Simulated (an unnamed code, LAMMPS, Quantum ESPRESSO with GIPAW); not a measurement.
# From local structure to NMR parameters in Si3Al6Na6F6O15

The model is a fluorine-bearing aluminosilicate glass of 36 atoms, Si3Al6Na6F6O15, relaxed by DFT.

```
Si Al Na F O
1.0
     7.87782   -0.19399    0.04596
    -0.19399    7.77118   -0.23400
     0.04596   -0.23400    7.93103
Si Al Na F O
3 6 6 6 15
Direct
  0.43881 0.85993 0.92118
  0.32433 0.24368 0.35240
  0.82207 0.45705 0.08280
  0.65526 0.35069 0.73510
  0.28646 0.17583 0.74390
  0.58500 0.52250 0.39989
  0.04320 0.14825 0.04477
  0.10146 0.77182 0.13153
  0.67990 0.08717 0.18658
  0.56251 0.00134 0.53595
  0.99316 0.97386 0.52908
  0.27598 0.70744 0.55111
  0.99351 0.44213 0.66817
  0.82091 0.77815 0.85319
  0.36407 0.46414 0.05043
  0.53089 0.70733 0.80692
  0.78460 0.99285 0.34337
  0.74115 0.14563 0.70708
  0.02265 0.72740 0.66391
  0.14917 0.82286 0.33990
  0.54890 0.73600 0.45769
  0.84171 0.24524 0.11662
  0.24268 0.16207 0.52293
  0.36648 0.45117 0.39095
  0.71095 0.43848 0.54598
  0.44706 0.32683 0.79912
  0.20067 0.21657 0.19125
  0.30284 0.75467 0.03354
  0.35931 0.96666 0.77445
  0.50843 0.16170 0.30721
  0.78573 0.46893 0.88342
  0.99741 0.56654 0.12481
  0.59787 0.95561 0.01933
  0.98696 0.93015 0.04864
  0.65761 0.51507 0.19057
  0.09947 0.22415 0.84888
```

Atoms are numbered through the whole cell, in this order.

| atom | surroundings | further | mean bond (Å) |
| --- | --- | --- | --- |
| Na10 | Na[6] | F3O3 | 2.382 |
| Na11 | Na[5] | F4O | 2.384 |
| Na12 | Na[6] | F4O2 | 2.441 |
| Na13 | Na[4] | FO3 | 2.371 |
| Na14 | Na[5] | F2O3 | 2.372 |
| Na15 | Na[5] | O5 | 2.502 |
| F16 | non-bridging Si-F | near 2 Na | 1.643 |
| F17 | non-bridging Al-F | near 2 Na | 1.721 |
| F18 | non-bridging Al-F | near 2 Na | 1.764 |
| F19 | free F | near 4 Na | 2.222 |
| F20 | non-bridging Al-F | near 2 Na | 1.719 |
| F21 | non-bridging Al-F | near 2 Na | 1.732 |

Estimate the calculated NMR parameters of the sites listed (PBEsol; shieldings by GIPAW, field gradients by a separate PAW run).

σ_iso holds no macroscopic shape term. C_Q is for 23Na.

| atom | σ_iso (ppm) | span (ppm) | C_Q (MHz) | η_Q |
| --- | --- | --- | --- | --- |
| Na10 | 529.5 | 24.5 | 2.30 | 0.49 |
| Na11 | 549.7 | 18.8 | -1.17 | 0.75 |
| Na12 | 543.3 | 35.2 | -4.36 | 0.50 |
| Na13 | 545.0 | 29.0 | -3.37 | 0.20 |
| Na14 | 538.6 | 16.6 | 4.38 | 0.14 |
| Na15 | 544.7 | 31.2 | -2.20 | 0.88 |
| F16 | 272.3 | - | - | - |
| F17 | 328.5 | - | - | - |
| F18 | 325.0 | - | - | - |
| F19 | 389.3 | - | - | - |
| F20 | 340.4 | - | - | - |
| F21 | 338.5 | - | - | - |

The 23Na classes overlap, and bond length explains only part of their spread (correlation with the shift (read from the shieldings) -0.25 over 6 atoms). A cell this small, quenched at 50 K/ps, samples local units but gives no reliable shares of them. Strain and the lack of motion tend to raise the couplings of tetrahedral and modifier sites above measured ones. The response used a single k-point, (¼, ¼, ¼). In tests on three oxide cells of about 25 atoms that left errors of 1 to 3.5 ppm on Si and Al, under 1 ppm on B, Li and H and 5 to 12 ppm on O (r.m.s., against a shifted 2×2×2 mesh); other nuclei were not tested. Spans missed by up to 10 ppm on Si and Al and by tens of ppm on O, so none are given for anions.

Measured cost of this study's runs, whether or not they are used above (PBEsol, Na2Al2SiO5F2, 36 atoms), on shared hosts:

| program | run | k-mesh | cutoff | hardware | wall time |
| --- | --- | --- | --- | --- | --- |
| unnamed code | SCF and fields at the nuclei | 2×2×2 | 420 eV | 4 threads of Arm Neoverse V1 | 21 s |

Each time is that of one step. Some steps read the files of earlier runs, which need not all be listed here.

[Logs are printed without paths, hosts, clocks, repeated set-up lines and the standing remarks that a program may print on its own settings, such as how far it seeks lower states.]

[Hosts, paths, dates, database ids (printed as entryN), source tags and the programs' standing remarks are cut or masked in the printed files.]

[Where a shifted k mesh is named, it is that of the shielding runs; field gradients and relaxations by the unnamed code can have run on the unshifted mesh.]

[This study's Quantum ESPRESSO runs used a patched development version (8.0dev).]
